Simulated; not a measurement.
# Transmission past a defect: SiC wire along [110], 4 atoms a period, H-terminated, Au placed on top of one Si

Wanted: the relaxed defect and the transmission past it, beside the channels of the perfect wire.

Method: DFT PBE, plane waves, PAW; relaxation of a wire's period, in the first sound run; inputs show where later runs differ.

## Step 1: The structure

The cell holds 10 atoms: 6 H, 2 Si and 2 C. Cell: a = 11.580 Å, b = 10.749 Å, c = 3.097 Å, α = 90.0°, β = 90.0°, γ = 90.0°. Vacuum lies along a and b. The structure's axis is c.

## Step 2: The relaxed wire

Band widths follow the bond lengths, so the wire is relaxed first. The atoms and the third cell vector are free; the box across stays fixed as vacuum. A Fermi-Dirac smearing is set since the result may be a metal. The pressure printed is a third of the stress's trace over the whole box, vacuum included; only the stress along the axis is relaxed.

The input, input.yaml:

```yaml
crystal:
  lattice:
    - [11.58, 0.0, 0.0]
    - [0.0, 10.749, 0.0]
    - [0.0, 0.0, 3.0971277016]
  atoms:
    - { symbol: H, position: [0.293609672, 0.539631589, 0.0] }
    - { symbol: Si, position: [0.36690025, 0.427970041, 0.0] }
    - { symbol: C, position: [0.650579007, 0.572035894, 0.0] }
    - { symbol: H, position: [0.706419447, 0.657111359, 0.0] }
    - { symbol: H, position: [0.706419447, 0.486960429, 0.0] }
    - { symbol: C, position: [0.461459836, 0.427970041, 0.5] }
    - { symbol: H, position: [0.482728843, 0.683697442, 0.5] }
    - { symbol: H, position: [0.517300276, 0.342894577, 0.5] }
    - { symbol: Si, position: [0.556019421, 0.572035894, 0.5] }
    - { symbol: H, position: [0.293609672, 0.316308494, 0.0] }
kpoints:
  mp_grid: { grid: [1, 1, 26] }
scf:
  occupations: { method: fermi_dirac, width: 0.05 }
hamiltonian:
  xc: pbe
relax:
  cell: { fix: [a, b, alpha, beta, gamma] }
  max_steps: 60
```

Run with:

```sh
$ dft run input.yaml --threads 4 --pin off --max-ram 16384MiB --backend cpu --events-out ev --progress --plain --runs-dir out
```

Numbers of over 12 decimals in the logs are rounded to 6 here.

Output:

```text
Engine: dft, aarch64-unknown-linux-gnu
Pseudopotentials: kind: paw
Pseudopotential: H, paw, valence charge 1, recommended cutoff 420 eV (normal), H.paw
Pseudopotential: Si, paw, valence charge 4, recommended cutoff 420 eV (normal), Si.paw
Pseudopotential: C, paw, valence charge 4, recommended cutoff 420 eV (normal), C.paw
Functional definition: PBE
  parameter kappa = 0.804
  parameter beta = 0.066725
  exchange = pbe_x(kappa = kappa, mu = beta*pi^2/3)
  correlation = pbe_c(beta = beta)
Crystal: 10 atoms, lattice volume = 385.510 Å³
Basis set: ecut = 420 eV, 7511 PW (Γ), exchange–correlation on 160×144×48 points (8 copies of the dense FFT grid, shifted against one another)
Bands: 21, of which v1, the nominal top of the filled ones, is band 11 counted from 1 (10 counted from 0)
Symmetry: 2 space group operations
Space group: Pm (ITA 6), of the structure as read, at distance tolerance 7.3e-5 Å
k-points: 14 of 26
Non-local potential: H, projectors of the file, l = 0: 2, l = 1: 1
Non-local potential: Si, projectors of the file, l = 0: 2, l = 1: 2, l = 2: 2
Non-local potential: C, projectors of the file, l = 0: 2, l = 1: 2, l = 2: 1
PAW form: soft (Blöchl's): semilocal exchange-correlation on the pseudo side does not see the compensation charge
PAW one-centre angular grid: H, 110 points (default); XC on 64 Gauss nodes
PAW one-centre angular grid: Si, 110 points (default); XC on 64 Gauss nodes
PAW one-centre angular grid: C, 110 points (default); XC on 64 Gauss nodes
Initial density: superposition of atomic densities (neutral atoms: chi_scale 0, normalization atom), corrected by the library's trained network
Initial wavefunctions: pseudopotential atomic-orbital guess
Functional: x = pbe(κ = 0.804, μ = 0.219515), c = pbe(β = 0.066725)
SCF iter   1: F=—  HF=-1869.846029 eV  |F-HF|=—  |Δ(HF+E_count)|=         —  Δρ=1.97e-3  dr2=2.27e-2  ethr=1.77e-3  ⟨swp⟩=8.4  Hψ=2187  notcnv=0  defer=7
preconditioner: auto → Resta (q_TF=auto, 1.693 Å⁻¹)  ε∞=1.6  [insulator: Δε(μ)=4.254 eV  Ē_g=11.347 eV  σ=0.050 eV  W_gap=1.00  n_scr=26 (ndim 8)  ℏωp=8.9 eV  f_vac=0.658  D(μ)=0.00/eV (n_scr^D=0)  ε∞_Penn≈1.6  vacuum switching on, ρ_ref=9.3e-3 e/Å³]
SCF iter   2: F=—  HF=-1869.851163 eV  |F-HF|=—  |Δ(HF+E_count)|=   5.13e-3  Δρ=8.08e-4  dr2=3.86e-3  ethr=1.03e-4  ⟨swp⟩=2.3  Hψ=587  notcnv=0  defer=61
SCF iter   3: F=—  HF=-1869.852786 eV  |F-HF|=—  |Δ(HF+E_count)|=   1.62e-3  Δρ=3.46e-4  dr2=7.13e-4  ethr=1.75e-5  ⟨swp⟩=2.1  Hψ=418  notcnv=0  defer=61
SCF iter   4: F=—  HF=-1869.853570 eV  |F-HF|=—  |Δ(HF+E_count)|=   7.85e-4  Δρ=7.57e-5  dr2=3.80e-5  ethr=3.24e-6  ⟨swp⟩=2.4  Hψ=444  notcnv=0  defer=61
SCF iter   5: F=—  HF=-1869.853623 eV  |F-HF|=—  |Δ(HF+E_count)|=   5.27e-5  Δρ=3.02e-5  dr2=3.77e-6  ethr=1.73e-7  ⟨swp⟩=2.4  Hψ=431  notcnv=0  defer=61
SCF iter   6: F=—  HF=-1869.853624 eV  |F-HF|=—  |Δ(HF+E_count)|=   9.58e-7  Δρ=8.60e-6  dr2=2.35e-7  ethr=1.71e-8  ⟨swp⟩=2.1  Hψ=367  notcnv=0  defer=61
SCF iter   7: F=-1869.853624 eV  HF=-1869.853624 eV  |F-HF|=8.94e-9  |Δ(HF+E_count)|=   1.64e-7  Δρ=2.69e-6  dr2=3.48e-8  ethr=4.55e-10  ⟨swp⟩=5.0  Hψ=937  notcnv=0
SCF 1 converged in 7 iterations: F = -1869.853624 eV  dr2 = 3.48e-8
  greatest PAW one-centre occupation: 0.644 electrons in one spin orbital (limit 2), on the C atom at site 2 (counted from 0), in its partial waves of l = 0
relax step   1: F+E_penalty+E_count = -1869.85362399 eV  Δ(F+E_penalty+E_count) = +0.000e0 eV  max|allowed force component| = 1.146e0 eV/Å  Δτ_max = 0.0000 Å  P = -0.012 GPa  Ω = 385.510 Å³  fix = [a, b, alpha, beta, gamma]  reactions: a -0.282, b -0.144 GPa; gamma -0.138 GPa/rad  (7 SCF iters, dr2 threshold 1.00e-7 eV, accepted)
Crystal: 10 atoms, lattice volume = 392.795 Å³
Basis set: ecut = 420 eV, 7667 PW (Γ), exchange–correlation on 160×144×48 points (8 copies of the dense FFT grid, shifted against one another)
Initial density: handed on by an earlier stage of this run
Initial wavefunctions: those handed on with the density
iter 1 solved again at ethr=1.92e-4 eV; its pass at ethr=3.10e-3 eV (dr2=4.23e-2 eV) is discarded
SCF iter   1: F=—  HF=-1869.944362 eV  |F-HF|=—  |Δ(HF+E_count)|=         —  Δρ=3.23e-3  dr2=4.42e-2  ethr=1.92e-4  ⟨swp⟩=1.8  Hψ=1887  notcnv=0
preconditioner: auto → Resta (q_TF=auto, 1.688 Å⁻¹)  ε∞=1.6  [insulator: Δε(μ)=4.581 eV  Ē_g=11.377 eV  σ=0.050 eV  W_gap=1.00  n_scr=26 (ndim 8)  ℏωp=8.8 eV  f_vac=0.672  D(μ)=0.00/eV (n_scr^D=0)  ε∞_Penn≈1.6  vacuum switching on, ρ_ref=9.4e-3 e/Å³]
SCF iter   2: F=—  HF=-1869.933325 eV  |F-HF|=—  |Δ(HF+E_count)|=   1.10e-2  Δρ=1.51e-3  dr2=5.59e-3  ethr=1.92e-4  ⟨swp⟩=3.5  Hψ=547  notcnv=0
SCF iter   3: F=—  HF=-1869.932753 eV  |F-HF|=—  |Δ(HF+E_count)|=   5.72e-4  Δρ=4.49e-4  dr2=5.60e-4  ethr=2.54e-5  ⟨swp⟩=2.3  Hψ=454  notcnv=0
SCF iter   4: F=—  HF=-1869.932807 eV  |F-HF|=—  |Δ(HF+E_count)|=   5.41e-5  Δρ=7.04e-5  dr2=1.43e-5  ethr=2.54e-6  ⟨swp⟩=2.2  Hψ=430  notcnv=0
SCF iter   5: F=—  HF=-1869.932812 eV  |F-HF|=—  |Δ(HF+E_count)|=   4.95e-6  Δρ=2.46e-5  dr2=2.69e-6  ethr=4.55e-9  ⟨swp⟩=6.0  Hψ=1015  notcnv=0
SCF iter   6: F=-1869.932812 eV  HF=-1869.932812 eV  |F-HF|=2.16e-8  |Δ(HF+E_count)|=   4.12e-7  Δρ=5.78e-6  dr2=1.18e-7  ethr=4.55e-9  ⟨swp⟩=5.1  Hψ=933  notcnv=0
SCF 2 converged in 6 iterations: F = -1869.932812 eV  dr2 = 1.18e-7
  greatest PAW one-centre occupation: 0.648 electrons in one spin orbital (limit 2), on the C atom at site 2 (counted from 0), in its partial waves of l = 0
relax step   2: F+E_penalty+E_count = -1869.93281175 eV  Δ(F+E_penalty+E_count) = -7.919e-2 eV  max|allowed force component| = 1.736e-1 eV/Å  Δτ_max = 0.0522 Å  P = -0.062 GPa  Ω = 392.795 Å³  energy of the carried Pulay correction = -2.810e-3 eV  fix = [a, b, alpha, beta, gamma]  reactions: a +0.008, b +0.108 GPa; gamma +0.151 GPa/rad  (6 SCF iters, dr2 threshold 1.00e-6 eV, accepted)
Crystal: 10 atoms, lattice volume = 391.500 Å³
Basis set: ecut = 420 eV, 7631 PW (Γ), exchange–correlation on 160×144×48 points (8 copies of the dense FFT grid, shifted against one another)
iter 1 solved again at ethr=2.57e-5 eV; its pass at ethr=3.10e-3 eV (dr2=5.65e-3 eV) is discarded
SCF iter   1: F=—  HF=-1869.943341 eV  |F-HF|=—  |Δ(HF+E_count)|=         —  Δρ=1.24e-3  dr2=5.98e-3  ethr=2.57e-5  ⟨swp⟩=2.4  Hψ=1684  notcnv=0
preconditioner: auto → Resta (q_TF=auto, 1.689 Å⁻¹)  ε∞=1.6  [insulator: Δε(μ)=4.660 eV  Ē_g=11.424 eV  σ=0.050 eV  W_gap=1.00  n_scr=26 (ndim 8)  ℏωp=8.8 eV  f_vac=0.666  D(μ)=0.00/eV (n_scr^D=0)  ε∞_Penn≈1.6  vacuum switching on, ρ_ref=9.5e-3 e/Å³]
SCF iter   2: F=—  HF=-1869.941834 eV  |F-HF|=—  |Δ(HF+E_count)|=   1.51e-3  Δρ=5.30e-4  dr2=6.36e-4  ethr=2.57e-5  ⟨swp⟩=2.1  Hψ=409  notcnv=0
SCF iter   3: F=—  HF=-1869.941795 eV  |F-HF|=—  |Δ(HF+E_count)|=   3.88e-5  Δρ=2.13e-4  dr2=9.79e-5  ethr=2.89e-6  ⟨swp⟩=2.2  Hψ=429  notcnv=0
SCF iter   4: F=—  HF=-1869.941792 eV  |F-HF|=—  |Δ(HF+E_count)|=   3.73e-6  Δρ=3.45e-5  dr2=4.02e-6  ethr=4.45e-7  ⟨swp⟩=2.9  Hψ=476  notcnv=0
SCF iter   5: F=-1869.941791 eV  HF=-1869.941791 eV  |F-HF|=5.17e-8  |Δ(HF+E_count)|=   2.25e-7  Δρ=1.03e-5  dr2=3.26e-7  ethr=4.55e-9  ⟨swp⟩=5.0  Hψ=934  notcnv=0
SCF 3 converged in 5 iterations: F = -1869.941791 eV  dr2 = 3.26e-7
relax step   3: F+E_penalty+E_count = -1869.94179143 eV  Δ(F+E_penalty+E_count) = -8.980e-3 eV  max|allowed force component| = 4.137e-2 eV/Å  Δτ_max = 0.0201 Å  P = -0.063 GPa  Ω = 391.500 Å³  energy of the carried Pulay correction = -2.314e-3 eV  fix = [a, b, alpha, beta, gamma]  reactions: a -0.031, b -0.017 GPa; gamma +0.011 GPa/rad  (5 SCF iters, dr2 threshold 1.00e-6 eV, accepted)
[...]
relax step   4: F+E_penalty+E_count = -1869.94374245 eV  Δ(F+E_penalty+E_count) = -1.951e-3 eV  max|allowed force component| = 1.055e-1 eV/Å  Δτ_max = 0.0272 Å  P = +0.007 GPa  Ω = 390.366 Å³  energy of the carried Pulay correction = -1.879e-3 eV  fix = [a, b, alpha, beta, gamma]  reactions: a +0.002, b -0.042 GPa; gamma -0.012 GPa/rad  (6 SCF iters, dr2 threshold 1.07e-7 eV, accepted)
[...]
relax step   5: F+E_penalty+E_count = -1869.94440838 eV  Δ(F+E_penalty+E_count) = -6.659e-4 eV  max|allowed force component| = 2.210e-2 eV/Å  Δτ_max = 0.0240 Å  P = +0.012 GPa  Ω = 390.649 Å³  energy of the carried Pulay correction = -1.988e-3 eV  fix = [a, b, alpha, beta, gamma]  reactions: a +0.018, b +0.018 GPa; gamma -0.000 GPa/rad  (5 SCF iters, dr2 threshold 6.96e-7 eV, accepted)
[...]
relax step   6: F+E_penalty+E_count = -1869.94454336 eV  Δ(F+E_penalty+E_count) = -1.350e-4 eV  max|allowed force component| = 9.508e-3 eV/Å  Δτ_max = 0.0127 Å  P = -0.005 GPa  Ω = 390.653 Å³  energy of the carried Pulay correction = -1.989e-3 eV  fix = [a, b, alpha, beta, gamma]  reactions: a -0.009, b -0.006 GPa; gamma +0.003 GPa/rad  (6 SCF iters, dr2 threshold 3.05e-8 eV, accepted)
Initial wavefunctions: pseudopotential atomic-orbital guess (no wavefunctions were taken with the density)
iter 1 solved again at ethr=1.89e-6 eV; its pass at ethr=3.10e-3 eV (dr2=4.15e-4 eV) is discarded
SCF iter   1: F=—  HF=-1869.945358 eV  |F-HF|=—  |Δ(HF+E_count)|=         —  Δρ=6.60e-5  dr2=9.27e-7  ethr=1.89e-6  ⟨swp⟩=3.5  Hψ=2982  notcnv=0
eigensolver tolerance schedule: the retry pair's looser diagonalisation over-reported the residual by 447.22 of it (diagonalisation noise at 0.37 of the residual, at the tolerance the schedule requests for it); recorded, not acted on — ethr = c·dr2/N_el stays at c = 1.0e-1
preconditioner: auto → Resta (q_TF=auto, 1.689 Å⁻¹)  ε∞=1.6  [insulator: Δε(μ)=4.620 eV  Ē_g=11.425 eV  σ=0.050 eV  W_gap=1.00  n_scr=26 (ndim 8)  ℏωp=8.8 eV  f_vac=0.666  D(μ)=0.00/eV (n_scr^D=0)  ε∞_Penn≈1.6  vacuum switching on, ρ_ref=9.5e-3 e/Å³]
SCF iter   2: F=—  HF=-1869.946367 eV  |F-HF|=—  |Δ(HF+E_count)|=   1.01e-3  Δρ=3.32e-5  dr2=2.20e-7  ethr=4.21e-9  ⟨swp⟩=2.6  Hψ=518  notcnv=0
SCF iter   3: F=—  HF=-1869.946863 eV  |F-HF|=—  |Δ(HF+E_count)|=   4.96e-4  Δρ=6.81e-6  dr2=4.18e-8  ethr=9.98e-10  ⟨swp⟩=2.6  Hψ=556  notcnv=0
SCF iter   4: F=—  HF=-1869.946897 eV  |F-HF|=—  |Δ(HF+E_count)|=   3.39e-5  Δρ=8.77e-7  dr2=2.33e-9  ethr=1.90e-10  ⟨swp⟩=2.0  Hψ=447  notcnv=0
SCF iter   5: F=—  HF=-1869.946898 eV  |F-HF|=—  |Δ(HF+E_count)|=   8.44e-7  Δρ=2.47e-7  dr2=4.15e-10  ethr=1.06e-11  ⟨swp⟩=2.7  Hψ=494  notcnv=0
SCF iter   6: F=-1869.946898 eV  HF=-1869.946898 eV  |F-HF|=5.60e-10  |Δ(HF+E_count)|=  5.81e-10  Δρ=8.55e-8  dr2=3.23e-11  ethr=1.00e-12  ⟨swp⟩=5.6  Hψ=956  notcnv=0
SCF 7 converged in 6 iterations: F = -1869.946898 eV  dr2 = 3.23e-11
relax step   7: F+E_penalty+E_count = -1869.94689773 eV  Δ(F+E_penalty+E_count) = -2.354e-3 eV  max|allowed force component| = 9.572e-3 eV/Å  Δτ_max = 0.0000 Å  P = +0.002 GPa  Ω = 390.653 Å³  fix = [a, b, alpha, beta, gamma]  reactions: a -0.005, b -0.007 GPa; gamma +0.000 GPa/rad  stress off target by 1.84e-2 GPa on what of the cell is left free  SCF on the basis re-selected at this cell (its energy is not comparable with the rows above)  (6 SCF iters)
basis re-selected at this cell: Δ(F+E_penalty+E_count) = -2.354e-3 eV, ΔP = +0.007 GPa vs the last step (what re-selecting the basis moved, of the pressure what is left beyond the Pulay correction that the steps carried, after the strain that the cell walked since its last selection, with what the two solves' SCF thresholds leave and, on support functions, any second-order correction that the steps lacked; it is no m [...]
SCF converged after 6 iterations
Free energy (F): -1869.946898 eV
Harris-Foulkes:  -1869.946898 eV  (|F-HF|=5.60e-10)
Internal energy: -1869.946898 eV  (E = F + TS)
E sigma→0 (E₀):  -1869.946898 eV
Fermi energy:    -1.755733 eV
--- Per-component energies (eV) ---
  E_band       = -193.812623
  E_kinetic    = 347.631594
  E_local      = -2663.210072  (includes V_loc(G=0)·N_el)
  E_nonlocal   = 114.594130
  E_hartree    = 1156.786128
  E_xc         = -261.718883
  E_vxc        = -283.611264  (∫ρ·V_xc dr)
  E_paw        = -1227.737184  (= ΣΔE_a)
  E_vpaw       = -22.781550  (= ΣTr[D̂ρ^β])
  E_aug_tail   = -0.007774  (compensation charges beyond the density's cutoff)
  E_ewald      = 663.715164
  E_smearing   = -0.000000  (= −TS)
  E_closure    = 0.000000  (closes the sum)
  Σ components = -1869.946898   (vs F -1869.946898, Δ=0.00e0)
--- Forces (eV/Å), atoms counted from 1 ---
  atom   1  H     -0.00194125    -0.00174805     0.00000000
  atom   2  Si    -0.00023418    -0.00147423     0.00000000
  atom   3  C      0.00367726    -0.00957231     0.00000000
  atom   4  H     -0.00146173    -0.00005544     0.00000000
  atom   5  H     -0.00143566     0.00335045     0.00000000
  atom   6  C      0.00135526    -0.00028381     0.00000000
  atom   7  H      0.00224464    -0.00120162     0.00000000
  atom   8  H     -0.00079009     0.00277241     0.00000000
  atom   9  Si    -0.00065697     0.00626164     0.00000000
  atom  10  H     -0.00075553     0.00195141     0.00000000
  max |Σ_I F_I| component: 1.74e-6 eV/Å
--- Stress (GPa, compression-positive) ---
       -0.004590      -0.000458       0.000000
       -0.000458      -0.006797       0.000000
        0.000000       0.000000       0.018399
  P = ⅓ Tr σ = 0.0023 GPa (0.023 kbar)
--- Relaxed structure (6 steps of the walk, 6 accepted, 1 SCFs on fresh bases) ---
  F+E_penalty+E_count = -1869.94689773 eV   max|allowed force component| = 9.572e-3 eV/Å   (the final SCF, on the basis selected at the relaxed cell)
  cell:  # Å, volume = 390.6532 Å³
    - [11.58, 0, 0.0]
    - [0, 10.749, 0.0]
    - [0.0, 0.0, 3.138447]
  atoms:
    - { symbol: H, position: [0.287120, 0.537065, 0.0] }
    - { symbol: Si, position: [0.367590, 0.428076, 0.0] }
    - { symbol: C, position: [0.650618, 0.570227, 0.0] }
    - { symbol: H, position: [0.707816, 0.652153, 0.0] }
    - { symbol: H, position: [0.706843, 0.487419, 0.0] }
    - { symbol: C, position: [0.458408, 0.433442, 0.5] }
    - { symbol: H, position: [0.488619, 0.687049, 0.5] }
    - { symbol: H, position: [0.511972, 0.348164, 0.5] }
    - { symbol: Si, position: [0.560481, 0.570918, 0.5] }
    - { symbol: H, position: [0.295579, 0.312102, 0.0] }
```

The job ended after 17 s (4 threads of Arm Neoverse V1, shared host; peak memory 0.6 GiB; 63 s of CPU time).

Relaxation path:

```
step  energy less that of the first step (eV)  largest force component (eV/Å)  pressure (GPa)  volume (Å³)
   1                                   0.0000                          1.1462           -0.01       385.51
   2                                  -0.0792                          0.1736           -0.06       392.80
   3                                  -0.0882                          0.0414           -0.06       391.50
   4                                  -0.0901                          0.1055            0.01       390.37
   5                                  -0.0908                          0.0221            0.01       390.65
   6                                  -0.0909                          0.0095           -0.01       390.65
  7*                                  -0.0933                          0.0096            0.00       390.65
```

Relaxation steps marked * repeat the geometry before them on a plane-wave basis chosen anew for their cell, so energy and pressure can jump there.

Forces are held to the 2 operations that the run works with; a distortion that breaks them can't arise in this run.

```csv
cell as run,before,after,change
c (Å),3.097,3.138,+1.3 %
```

The atoms that moved most (Å, along periodic axes as changes of fractional coordinates times the final cell, across vacuum about the mean position):

| atom | dx | dy | dz | length |
| --- | --- | --- | --- | --- |
| H8 | -0.062 | 0.057 | 0.000 | 0.084 |
| H1 | -0.075 | -0.028 | 0.000 | 0.080 |
| H7 | 0.068 | 0.036 | 0.000 | 0.077 |
| C6 | -0.035 | 0.059 | 0.000 | 0.069 |
| H4 | 0.016 | -0.053 | 0.000 | 0.056 |
| Si9 | 0.052 | -0.012 | 0.000 | 0.053 |
| H10 | 0.023 | -0.045 | 0.000 | 0.051 |
| C3 | 0.000 | -0.019 | 0.000 | 0.019 |

Numbers from this step:

```yaml
cell_length_along_the_wire: 3.138 Å
```

The cell's length comes to 3.138 Å with spin left out.

[end of part 1 of 4]

[Logs are printed without paths, hosts, clocks, repeated set-up lines and the standing remarks that a program may print on its own settings, such as how far it seeks lower states.]

[Hosts, paths, dates, database ids (printed as entryN), source tags and the programs' standing remarks are cut or masked in the printed files.]
